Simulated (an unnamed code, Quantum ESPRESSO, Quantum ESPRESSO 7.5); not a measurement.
# STM maps of puckered SnSe, 1 layer

Aim: filled- and empty-state images of puckered SnSe, 1 layer in the Tersoff-Hamann picture.

Main program and level: Quantum ESPRESSO 7.5; plane-wave DFT, PBE, GBRV ultrasoft pseudopotentials (geometry and cross-check by the unnamed code with PAW datasets; geometry under PBE).

Report form: the programs' logs are mostly left out.

**1. Set-up**

The cell holds 4 atoms: 2 Sn and 2 Se. Its edges and angles: a = 4.400 Å, b = 4.290 Å, c = 18.794 Å, α = 90.0°, β = 90.0°, γ = 90.0°. It derives from SnSe. Vacuum lies along c.

**2. Relaxation with the unnamed code**

A relaxation in the unnamed code fixes the structure of this slab for the runs on it.

input.yaml reads:

```yaml
crystal:
  lattice:
    - [4.4, 0.0, 0.0]
    - [0.0, 4.29, 0.0]
    - [0.0, 0.0, 18.7936]
  atoms:
    - { symbol: Sn, position: [0.06, 0.0, 0.4256768262] }
    - { symbol: Se, position: [0.44, 0.5, 0.4309977865] }
    - { symbol: Se, position: [0.94, 0.0, 0.5690022135] }
    - { symbol: Sn, position: [0.56, 0.5, 0.5743231738] }
kpoints:
  mp_grid: { grid: [8, 8, 1] }
hamiltonian:
  xc: pbe
scf:
  occupations: { method: fermi_dirac, width: 0.05 }
  convergence: { dr2_threshold: 1.0e-08 }
relax:
  f_tol: 0.02
output:
  write_potential: true
  write_density: true
  volumetric_format: npy
```

Run with:

```console
$ dft run input.yaml --threads 4 --pin off --max-ram 8192MiB --backend cpu --events-out ev --progress --plain --runs-dir out
```

Run time: 20 s. Hardware: 4 threads of Arm Neoverse V2, shared host; peak memory 0.74 GiB; 77 s of CPU time.

Relaxation path:

```
step  energy less that of the first step (eV)  largest force component (eV/Å)
   1                                   0.0000                          0.7469
   2                                  -0.1290                          0.4299
   3                                  -0.1704                          0.0502
   4                                  -0.1727                          0.0160
```

The atoms that moved most (Å):

```
atom      dx     dy      dz  length
 Se2   0.147  0.000  -0.033   0.150
 Se3   0.147  0.000   0.033   0.150
 Sn4  -0.147  0.000  -0.016   0.148
 Sn1  -0.147  0.000   0.016   0.148
```

Final coordinates:

```cif
data_structure
_symmetry_space_group_name_H-M 'P 1'
_symmetry_Int_Tables_number 1
_cell_length_a 4.4000
_cell_length_b 4.2900
_cell_length_c 18.7936
_cell_angle_alpha 90.000
_cell_angle_beta 90.000
_cell_angle_gamma 90.000
_cell_volume 354.75
loop_
_atom_site_label
_atom_site_type_symbol
_atom_site_fract_x
_atom_site_fract_y
_atom_site_fract_z
_atom_site_occupancy
Sn1 Sn 0.02665 0.00000 0.42654 1
Se2 Se 0.47335 0.50000 0.42923 1
Se3 Se 0.97335 0.00000 0.57077 1
Sn4 Sn 0.52665 0.50000 0.57346 1
```

The relaxation lowers the energy by 43 meV an atom.

Numbers from this step:

```
free energy         : -22988.1580 eV
Fermi energy        : 0.1451 eV
gap by band count   : 1.130 eV
symmetry operations : 4
```

**3. SCF with pw.x**

Both faces are alike, so no dipole correction is needed.

Level of this step: plane-wave DFT, PBE, GBRV ultrasoft pseudopotentials (Quantum ESPRESSO 7.5).

scf.in reads:

```
&control
  prefix = 'scf'
  outdir = './out'
  pseudo_dir = './pseudo'
  calculation = 'scf'
  tprnfor = .true.
/
&system
  ibrav = 0
  nat = 4
  ntyp = 2
  ecutwfc = 40
  ecutrho = 200
  occupations = 'smearing'
  smearing = 'gaussian'
  degauss = 0.01
/
&electrons
  conv_thr = 1e-07
  mixing_beta = 0.4
  electron_maxstep = 120
  mixing_mode = 'local-TF'
/
ATOMIC_SPECIES
  Sn  118.7100  sn_pbe_v1.4.uspp.F.UPF
  Se  78.9710  se_pbe_v1.uspp.F.UPF
CELL_PARAMETERS angstrom
  4.40000000000000 0.00000000000000 0.00000000000000
  0.00000000000000 4.29000000000000 0.00000000000000
  0.00000000000000 0.00000000000000 18.79360000000000
ATOMIC_POSITIONS crystal
  Sn  0.026648386823 0.000000000000 0.426537440051
  Se  0.473351613177 0.500000000000 0.429231788655
  Se  0.973351613177 0.000000000000 0.570768211345
  Sn  0.526648386823 0.500000000000 0.573462559949
K_POINTS automatic
  8 8 1 0 0 0
```

Run with:

```console
$ OMP_NUM_THREADS=1 mpirun -n 4 pw.x -nk 4 -in scf.in > scf.out
```

Read from the output:

| Item | Value |
| --- | --- |
| free energy | -5521.1456 eV |
| Fermi energy | -0.1655 eV |

**4. Electrostatic potential**

The electrostatic potential (plot_num = 11) is written and averaged over planes.

pot.in reads:

```
&inputpp
  prefix = 'scf'
  outdir = './out'
  filplot = 'pot.dat'
  plot_num = 11
/
```

Run with:

```console
$ OMP_NUM_THREADS=1 mpirun -n 4 pp.x -in pot.in > pot.out
```

Numbers from this step:

| Quantity | Value |
| --- | --- |
| slope of the potential above | 7.11e-5 eV/Å |
| upper vacuum line continued to the top atoms, over the Fermi level | 3.862 eV |
| slope of the potential below | -4.50e-5 eV/Å |
| lower vacuum line continued to the bottom atoms, over the Fermi level | 3.862 eV |
| vacuum level at the upper face over a Fermi level inside the gap | 3.862 eV |
| vacuum level at the lower face over a Fermi level inside the gap | 3.862 eV |

Electrostatic potential energy of an electron; zero at the Fermi level, which the smearing puts inside the gap. Potential energy, planar mean against z:

z (Å), potential energy, planar mean (eV) and a bar from the least value:
```
      0.0        3.9 ##############################
      0.5        3.9 ##############################
      1.0        3.9 ##############################
      1.5        3.9 ##############################
      2.0        3.9 ##############################
      2.5        3.9 ##############################
      3.0        3.9 ##############################
      3.5        3.9 ##############################
      4.0        3.9 ##############################
      4.5        3.9 ##############################
      5.0        3.9 ##############################
      5.5        3.8 ##############################
      6.0        3.7 ##############################
      6.5        3.1 #############################
      7.0        0.9 ##########################
      7.5       -7.5 #############
      8.0      -16.4 
      8.5      -10.1 #########
      9.0       -0.4 ########################
      9.5        1.4 ##########################
     10.0       -3.3 ###################
     10.5      -14.3 ###
     11.0      -14.0 ####
     11.5       -3.1 ####################
     12.0        2.2 ############################
     12.5        3.5 #############################
     13.0        3.8 ##############################
     13.5        3.8 ##############################
     14.0        3.9 ##############################
     14.5        3.9 ##############################
     15.0        3.9 ##############################
     15.5        3.9 ##############################
     16.0        3.9 ##############################
     16.5        3.9 ##############################
     17.0        3.9 ##############################
     17.5        3.9 ##############################
     18.0        3.9 ##############################
     18.5        3.9 ##############################
```

The vacuum is flat to 0.1 meV/Å, so its level is well defined. Inside the slab the curve depends on the local part of the pseudopotentials; only the vacuum level has a meaning of its own.

**5. Non-self-consistent run on a denser mesh**

An energy window needs more k-points and empty bands than the ground state, and tightly converged tails in the vacuum.

nscf.in is the input of step 3 with these lines changed:

```diff
@@ -1,7 +1,6 @@
 &control
-  prefix = 'scf'
+  prefix = 'nscf'
   outdir = './out'
   pseudo_dir = './pseudo'
-  calculation = 'scf'
-  tprnfor = .true.
+  calculation = 'nscf'
 /
@@ -16,5 +15,6 @@
   degauss = 0.01
+  nbnd = 28
 /
 &electrons
-  conv_thr = 1e-07
+  conv_thr = 1e-09
   mixing_beta = 0.4
@@ -22,2 +22,3 @@
   mixing_mode = 'local-TF'
+  diago_full_acc = .true.
 /
@@ -36,2 +37,2 @@
 K_POINTS automatic
-  8 8 1 0 0 0
+  16 16 1 0 0 0
```

Run with:

```console
$ cp -r out/scf.save out/nscf.save
$ cp out/scf.xml out/nscf.xml
$ OMP_NUM_THREADS=1 mpirun -n 4 pw.x -nk 1 -in nscf.in > nscf.out
```

Numbers from this step:

```
Fermi energy : -0.1989 eV
```

**6. States from -1 to 0 eV**

plot_num = 10 sums |ψ|² between emin and emax. In the Tersoff-Hamann picture the current is taken as proportional to this sum, best at low bias; filled states show at negative sample bias.

ildos0.in reads:

```
&inputpp
  prefix = 'nscf'
  outdir = './out'
  filplot = 'ildos0.dat'
  plot_num = 10
  emin = -1.1989
  emax = -0.1989
/
```

Run with:

```console
$ OMP_NUM_THREADS=1 mpirun -n 4 pp.x -in ildos0.in > ildos0.out
```

This step gave:

| Item | Value |
| --- | --- |
| corrugation, -1 to 0 eV, current set at 3.5 Å | 1.095 Å |
| decay constant κ of the states from -1 to 0 eV (the density falls as exp(−2κz)) | 1.263 Å⁻¹ |

Window -1 to 0 eV. The planar mean of the window's density by height over the top atom:

```
height over the top atom (Å)  planar mean of the window's density (e/Å³)
                        1.50                                     0.00147
                        1.70                                      9.1e-4
                        1.90                                      5.5e-4
                        2.10                                      3.3e-4
                        2.30                                      2.0e-4
                        2.50                                      1.2e-4
                        2.70                                      7.3e-5
                        2.90                                      4.4e-5
                        3.10                                      2.7e-5
                        3.30                                      1.6e-5
                        3.50                                      9.6e-6
                        3.70                                      5.8e-6
                        3.90                                      3.5e-6
                        4.10                                      2.1e-6
                        4.30                                      1.3e-6
                        4.50                                      7.5e-7
                        4.70                                      4.5e-7
                        4.90                                      2.7e-7
```

Density over a1 and a2. Window -1 to 0 eV about the Fermi level; constant height, 2.5 Å over the top atom.

Values in units of 1e-4 e/Å³, 12 rows by 16 columns, each cell a mean:
```
0.4 0.4 0.3 0.2 0.2 0.3 0.3 0.4 0.4 0.4 0.3 0.3 0.3 0.4 0.4 0.5
0.4 0.3 0.3 0.3 0.4 0.5 0.7 0.8 0.8 0.8 0.6 0.5 0.4 0.4 0.4 0.4
0.3 0.3 0.3 0.4 0.7 1.0 1.4 1.7 1.7 1.6 1.2 0.9 0.6 0.5 0.4 0.3
0.2 0.3 0.4 0.7 1.3 1.9 2.6 3.0 3.1 2.8 2.3 1.6 1.0 0.7 0.4 0.3
0.2 0.3 0.6 1.1 1.9 2.8 3.8 4.4 4.6 4.2 3.3 2.4 1.5 0.9 0.5 0.3
0.2 0.3 0.7 1.3 2.2 3.3 4.5 5.3 5.5 5.0 4.0 2.9 1.8 1.1 0.6 0.3
0.2 0.3 0.7 1.2 2.2 3.2 4.4 5.1 5.3 4.8 3.9 2.8 1.8 1.1 0.6 0.3
0.2 0.3 0.5 1.0 1.7 2.5 3.4 4.0 4.1 3.8 3.0 2.2 1.4 0.8 0.5 0.3
0.2 0.3 0.4 0.6 1.1 1.6 2.2 2.6 2.7 2.4 1.9 1.4 0.9 0.6 0.4 0.3
0.3 0.3 0.3 0.4 0.6 0.8 1.1 1.3 1.4 1.3 1.0 0.8 0.5 0.4 0.4 0.3
0.4 0.3 0.3 0.3 0.3 0.4 0.5 0.6 0.7 0.6 0.5 0.4 0.4 0.4 0.4 0.4
0.5 0.4 0.3 0.2 0.2 0.2 0.3 0.3 0.4 0.3 0.3 0.3 0.3 0.4 0.4 0.5
```
Columns: a1 from 0 to 0.975; rows upwards: a2 from 0 to 0.975.

Density over a1 and a2. Window -1 to 0 eV about the Fermi level; constant height, 3.5 Å over the top atom.

Ten even steps from '_' (0.16 × 1e-5 e/Å³) to '@' (3.08 × 1e-5 e/Å³), each cell a mean:
```
______________________........................______________
______________________..........................____________
__________________........::::::::::::::..........__________
______________......::::::::--------::::::::::......________
____________......::::------========------::::::......______
__________....::::------==++++++++++======----::::......____
________......::----==++++************++++==----::::....____
________....::----==++****############**++++==--::::......__
______....::::--==++**####%%%%@@%%%%%%##**++====--::::....__
______....::::--==++**##%%@@@@@@@@@@%%%%##**++==--::::......
______....::----==++**##%%@@@@@@@@@@@@%%##**++==--::::....__
______....::----==++**##%%@@@@@@@@@@%%%%##**++==--::::......
______....::::--==++**##%%%%%%@@@@%%%%##****++==--::::....__
______......::----==++**####%%%%%%%%##****++==----::......__
________....::::--====++******####****++++====--::::....____
__________....::::--====++++++****++++++==----::::........__
____________....::::----================----::::......______
____________......::::::::--------------::::::......________
________________......::::::::::::::::::::........__________
____________________..............::............____________
______________________........................______________
______________________......................________________
```
Columns: a1 from 0 to 0.975; rows upwards: a2 from 0 to 0.975.

Tip height over the top atom over a1 and a2. Window -1 to 0 eV about the Fermi level; constant current, set by the mean density at 3.5 Å.

Ten even steps from '_' (2.86 Å) to '@' (3.91 Å), each cell a mean:
```
........__________....::::--------==------::::::::....::....
........________..::::----==============------::::::........
......______....::----====++++++++++++++====------::::......
....______..::::--==++++++**************++++====--::::......
________..::--====++******############****++++++==----::....
____....::--====++****######%%%%%%%%######****++++==--::::..
..__....::--==++**######%%%%%%%%%%%%%%%%######**++====--::..
..__..::--==++****##%%%%%%@@@@@@@@@@@@%%%%%%##****++==--::..
....::--====****####%%%%@@@@@@@@@@@@@@@@%%%%####**++====--::
....::--==++**####%%%%@@@@@@@@@@@@@@@@@@@@%%%%##**++++==--::
::..::--==++**####%%%%@@@@@@@@@@@@@@@@@@@@%%%%##****++==--::
....::--==++**####%%%%@@@@@@@@@@@@@@@@@@@@%%%%##****++==--::
....::--==++****##%%%%@@@@@@@@@@@@@@@@@@%%%%%%##**++++==--::
......::--==++**####%%%%%%@@@@@@@@@@@@@@%%%%####**++==--::..
..__..::--==++****####%%%%%%%%@@@@%%%%%%%%####**++++==--::..
____....::--==++****####%%%%%%%%%%%%%%%%####****++==--::::..
______....::--==++++****################******++====--::....
________....::--====++**********##********++++====--::::....
....______....::::--====++++++++++**++++++====----::::......
......________....::----==================----::::::::......
........__________..::::----------==------::::::::....::....
......______________....::----------------::::::::::........
```
Columns: a1 from 0 to 0.975; rows upwards: a2 from 0 to 0.975.

Density of the states in the window in the ca plane at fractional y = 0.000, with atoms of Sn and Se within 0.2 Å of it.

Ten steps, logarithmic in the rise over the least value, from '0' (0.00 × 1e-2 Å⁻³) to '9' (6.00 × 1e-2 Å⁻³), each cell a mean:
```
00000000000001357754433569653100000000000000
00000000000001246776534788753100000000000000
00000000000000124554324677641000000000000000
00000000000000011222223455420000000000000000
00000000000000000122222332210000000000000000
00000000000000001223333332210000000000000000
00000000000000122333333444421000000000000000
00000000000001235554434677642000000000000000
00000000000001356643334688753100000000000000
00000000000001367698233569653100000000000000
```
Columns run along c (18.8 Å), rows up along a (4.4 Å). Atoms in or near the plane, at fractional coordinates: Sn at (0.43, 0.03), Se at (0.57, 0.97).

Shared out to the nearest atoms, the density of the states in the window (by size) has 61 % on Se; its largest share on one atom is 30 % (Se3), and it takes 3 of the 4 atoms to pass 80 %.

[end of part 1 of 2]

[Logs are printed without paths, hosts, clocks, repeated set-up lines and the standing remarks that a program may print on its own settings, such as how far it seeks lower states.]

[Hosts, paths, dates, database ids (printed as entryN), source tags and the programs' standing remarks are cut or masked in the printed files.]

[Maps of the electrostatic potential energy from the unnamed code leave out the sawtooth potential of an applied field or a dipole correction, so their vacuum need not be flat; planar profiles and work functions include it.]
